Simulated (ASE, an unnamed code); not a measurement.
# Local environments in antifluorite-type Na2S, size series (2256 atoms)

The cell holds 2256 atoms: 752 S and 1504 Na. Cell: a = 13.080 Å, b = 13.080 Å, c = 307.380 Å, α = 90.0°, β = 90.0°, γ = 90.0°. It derives from Na2S (antifluorite-type), repeated 2×2×47. Antifluorite-type Na2S (a = 6.54 Å), 2 x 2 x 47 conventional cells; every coordinate displaced by a Gaussian of 0.03 Å.

Computed with the unnamed code: Kohn-Sham DFT, PBE, PAW (set soft_2), localised support functions (medium); Γ point, fermi-dirac smearing of 0.05 eV. Geometry: the geometry as built.

The whole cell was solved; only parts of it are printed.

Local excerpt of 34 atoms (numbers count through the whole input) about S565, which bears the longest force; x, y, z are measured from there.

| atom | x | y | z | distance (Å) | bonds | Löwdin charge (e) | Fx | Fy | Fz (eV/Å) |
| --- | --- | --- | --- | --- | --- | --- | --- | --- | --- |
| S565 | 0.00 | 0.00 | 0.00 | 0.00 | 8 | -1.18 | -0.489 | 0.057 | -0.300 |
| Na566 | 1.52 | 1.62 | 1.56 | 2.71 | 4 | 0.64 | 0.199 | 0.075 | 0.062 |
| Na9 | 1.51 | -1.63 | 1.56 | 2.72 | 4 | 0.64 | 0.206 | -0.006 | 0.063 |
| Na557 | 1.48 | -1.64 | -1.68 | 2.78 | 4 | 0.63 | 0.255 | 0.058 | -0.029 |
| Na1139 | -1.74 | -1.64 | 1.54 | 2.84 | 4 | 0.63 | 0.107 | 0.046 | 0.084 |
| Na1698 | -1.77 | 1.62 | 1.57 | 2.87 | 4 | 0.63 | 0.153 | 0.079 | -0.010 |
| Na1128 | 1.57 | 1.69 | -1.72 | 2.88 | 4 | 0.63 | 0.032 | -0.119 | 0.001 |
| Na1683 | -1.74 | -1.61 | -1.66 | 2.89 | 4 | 0.64 | 0.113 | -0.051 | -0.116 |
| Na2252 | -1.72 | 1.58 | -1.72 | 2.90 | 4 | 0.63 | 0.031 | 0.120 | 0.125 |
| S571 | 3.21 | -0.04 | 3.17 | 4.52 | 8 | -1.18 | -0.187 | 0.186 | 0.276 |
| S10 | 3.21 | -3.21 | -0.05 | 4.54 | 8 | -1.18 | -0.174 | -0.273 | -0.008 |
| S4 | -0.07 | -3.22 | 3.21 | 4.55 | 8 | -1.18 | -0.121 | -0.161 | 0.019 |
| S568 | -0.06 | 3.28 | 3.18 | 4.57 | 8 | -1.18 | -0.169 | 0.010 | 0.140 |
| S574 | 3.19 | 3.32 | -0.11 | 4.61 | 8 | -1.18 | -0.097 | -0.163 | 0.230 |
| S1699 | -3.34 | 0.01 | 3.22 | 4.64 | 8 | -1.18 | -0.072 | -0.029 | 0.059 |
| S1138 | -3.28 | -3.29 | -0.09 | 4.65 | 8 | -1.18 | -0.264 | 0.107 | 0.171 |
| S1123 | 3.24 | 0.04 | -3.34 | 4.65 | 8 | -1.18 | -0.305 | -0.176 | -0.076 |
| S556 | -0.06 | -3.25 | -3.34 | 4.66 | 8 | -1.18 | -0.157 | 0.001 | 0.039 |
| S1120 | -0.11 | 3.23 | -3.38 | 4.67 | 8 | -1.18 | -0.006 | 0.172 | 0.234 |
| S1702 | -3.41 | 3.25 | -0.04 | 4.71 | 8 | -1.18 | 0.218 | 0.093 | -0.047 |
| S2251 | -3.40 | 0.00 | -3.30 | 4.74 | 8 | -1.19 | 0.228 | 0.003 | 0.011 |
| Na11 | 4.82 | -1.62 | 1.60 | 5.33 | 4 | 0.64 | -0.063 | -0.027 | -0.134 |
| Na570 | 4.83 | 1.62 | 1.60 | 5.34 | 4 | 0.64 | -0.071 | 0.032 | -0.141 |
| Na2 | 1.54 | -4.87 | 1.56 | 5.34 | 4 | 0.64 | 0.160 | -0.032 | 0.059 |
| Na573 | 1.55 | 4.88 | 1.55 | 5.34 | 4 | 0.64 | 0.098 | 0.102 | 0.041 |
| Na1124 | 4.79 | 1.62 | -1.72 | 5.35 | 4 | 0.64 | 0.094 | 0.022 | 0.088 |
| Na555 | 4.81 | -1.67 | -1.68 | 5.36 | 4 | 0.64 | 0.008 | 0.117 | -0.077 |
| Na1131 | -1.74 | -1.61 | 4.82 | 5.37 | 4 | 0.63 | 0.051 | -0.040 | 0.010 |
| Na576 | 1.57 | 1.67 | 4.86 | 5.37 | 4 | 0.63 | 0.025 | -0.101 | -0.137 |
| Na5 | 1.56 | -1.69 | 4.87 | 5.39 | 4 | 0.64 | 0.004 | 0.226 | -0.156 |
| Na1134 | -1.71 | -4.87 | 1.55 | 5.39 | 4 | 0.64 | 0.061 | -0.048 | 0.054 |
| Na1121 | 1.51 | 4.89 | -1.72 | 5.40 | 4 | 0.64 | 0.075 | 0.030 | -0.018 |
| Na1694 | -4.95 | 1.55 | 1.56 | 5.42 | 4 | 0.63 | -0.199 | 0.165 | -0.017 |
| Na564 | 1.54 | -4.93 | -1.66 | 5.42 | 4 | 0.63 | 0.193 | 0.116 | -0.110 |

The column of bonds counts only the pairs Na-S within 3.33 Å; other neighbours, such as metal atoms beside each other in a compound, aren't counted, and periodic images can show an atom twice.

The surroundings of Na618, picked at random, nearest first, numbered as they follow in the input and with coordinates relative to it.

| atom | x | y | z | distance (Å) | bonds | Löwdin charge (e) | Fx | Fy | Fz (eV/Å) |
| --- | --- | --- | --- | --- | --- | --- | --- | --- | --- |
| Na618 | 0.00 | 0.00 | 0.00 | 0.00 | 4 | 0.64 | -0.053 | 0.016 | 0.006 |
| S1741 | 1.59 | -1.64 | -1.64 | 2.81 | 8 | -1.18 | 0.055 | 0.004 | 0.053 |
| S1744 | 1.63 | 1.62 | 1.64 | 2.82 | 8 | -1.18 | -0.014 | 0.139 | 0.013 |
| S619 | -1.67 | -1.61 | 1.64 | 2.84 | 8 | -1.18 | 0.144 | -0.136 | -0.002 |
| S622 | -1.66 | 1.69 | -1.61 | 2.87 | 8 | -1.18 | 0.038 | -0.159 | -0.033 |
| Na608 | -0.04 | 0.00 | -3.25 | 3.25 | 4 | 0.64 | 0.010 | 0.125 | -0.001 |
| Na620 | -0.02 | 0.05 | 3.26 | 3.26 | 4 | 0.64 | -0.047 | -0.052 | 0.051 |
| Na614 | -3.27 | 0.01 | 0.02 | 3.27 | 4 | 0.64 | 0.006 | 0.047 | -0.043 |
| Na1742 | 3.28 | -0.03 | 0.01 | 3.28 | 4 | 0.64 | -0.077 | 0.091 | -0.032 |
| Na623 | -0.04 | 3.30 | 0.01 | 3.30 | 4 | 0.64 | 0.002 | -0.003 | 0.038 |
| Na59 | -0.05 | -3.32 | 0.00 | 3.32 | 4 | 0.64 | 0.036 | 0.175 | 0.049 |
| Na1185 | 3.23 | -3.24 | 0.00 | 4.57 | 4 | 0.64 | 0.044 | -0.072 | 0.004 |
| Na1740 | 3.25 | -0.04 | -3.23 | 4.58 | 4 | 0.64 | -0.062 | 0.185 | -0.073 |
| Na39 | -0.02 | -3.23 | -3.27 | 4.60 | 4 | 0.64 | -0.022 | -0.071 | 0.010 |
| Na624 | -3.26 | -0.01 | 3.25 | 4.60 | 4 | 0.64 | -0.061 | 0.029 | 0.084 |
| Na57 | -3.27 | -3.28 | -0.02 | 4.63 | 4 | 0.64 | -0.004 | 0.058 | 0.055 |
| Na1752 | 3.27 | 0.02 | 3.28 | 4.63 | 4 | 0.63 | -0.038 | -0.007 | 0.019 |
| Na1749 | 3.27 | 3.28 | 0.06 | 4.63 | 4 | 0.64 | -0.123 | -0.084 | -0.194 |
| Na603 | -0.04 | 3.30 | -3.27 | 4.65 | 4 | 0.64 | 0.064 | -0.049 | 0.036 |
| Na51 | -0.04 | -3.25 | 3.34 | 4.67 | 4 | 0.64 | 0.128 | 0.145 | -0.204 |
| Na612 | -3.31 | 0.01 | -3.29 | 4.67 | 4 | 0.64 | 0.096 | 0.032 | 0.193 |
| Na615 | -0.04 | 3.29 | 3.32 | 4.68 | 4 | 0.63 | 0.001 | -0.028 | -0.066 |
| Na621 | -3.36 | 3.26 | 0.04 | 4.68 | 4 | 0.64 | 0.133 | 0.041 | -0.050 |
| S1180 | 1.62 | -4.86 | 1.60 | 5.37 | 8 | -1.18 | 0.035 | -0.094 | 0.253 |
| S613 | -4.86 | -1.62 | -1.62 | 5.37 | 8 | -1.18 | -0.228 | -0.062 | -0.007 |
| S1747 | 4.88 | -1.59 | 1.64 | 5.39 | 8 | -1.18 | 0.113 | -0.173 | -0.003 |
| S1753 | 1.60 | -1.58 | 4.92 | 5.41 | 8 | -1.18 | 0.050 | -0.159 | -0.021 |
| S607 | -1.70 | -1.58 | -4.89 | 5.41 | 8 | -1.18 | 0.137 | -0.212 | -0.011 |
| S616 | -4.89 | 1.63 | 1.66 | 5.41 | 8 | -1.18 | -0.273 | 0.057 | -0.065 |
| S1732 | 1.62 | 1.66 | -4.89 | 5.42 | 8 | -1.18 | 0.045 | -0.116 | 0.062 |
| S1750 | 4.90 | 1.64 | -1.66 | 5.42 | 8 | -1.18 | -0.112 | 0.003 | 0.099 |
| S58 | -1.65 | -4.91 | -1.62 | 5.42 | 8 | -1.18 | -0.057 | 0.004 | -0.066 |
| S1177 | 1.60 | 4.95 | -1.63 | 5.45 | 8 | -1.18 | 0.031 | -0.176 | 0.058 |
| S55 | -1.68 | 4.92 | 1.70 | 5.47 | 8 | -1.18 | 0.113 | 0.083 | -0.118 |
| S634 | -1.76 | 1.68 | 4.91 | 5.48 | 8 | -1.18 | 0.375 | -0.100 | 0.118 |

The column of bonds counts only the pairs Na-S within 3.33 Å; other neighbours, such as metal atoms beside each other in a compound, aren't counted, and periodic images can show an atom twice.

Length of the force by element:

| element | coordination | atoms | mean length of the force (eV/Å) | spread | least | most |
| --- | --- | --- | --- | --- | --- | --- |
| Na | all | 1504 | 0.137 | 0.0592 | 0.0113 | 0.437 |
| S | all | 752 | 0.220 | 0.0988 | 0.0237 | 0.577 |

Löwdin charges by element (they lack the spilled electrons, 0.030 e an atom on average):

| element | coordination | atoms | mean charge (e) | spread | least | most |
| --- | --- | --- | --- | --- | --- | --- |
| Na | all | 1504 | 0.635 | 9.0e-4 | 0.632 | 0.638 |
| S | all | 752 | -1.18 | 0.0021 | -1.19 | -1.18 |

Only the Γ point is sampled, in a cell whose shortest periodic width is 13 Å. The Löwdin charges lack the electrons that the projection spills, 0.030 e an atom on average.

The run (unnamed code, SCF and DOS, PBE, medium-accuracy support functions, Na2S, 2256 atoms, k-mesh 1×1×1, cutoff 420 eV) took 87 s on 1 × NVIDIA GB200 with 32 threads of Arm Neoverse V2, shared host.

[Hosts, paths, dates, database ids (printed as entryN), source tags and the programs' standing remarks are cut or masked in the printed files.]
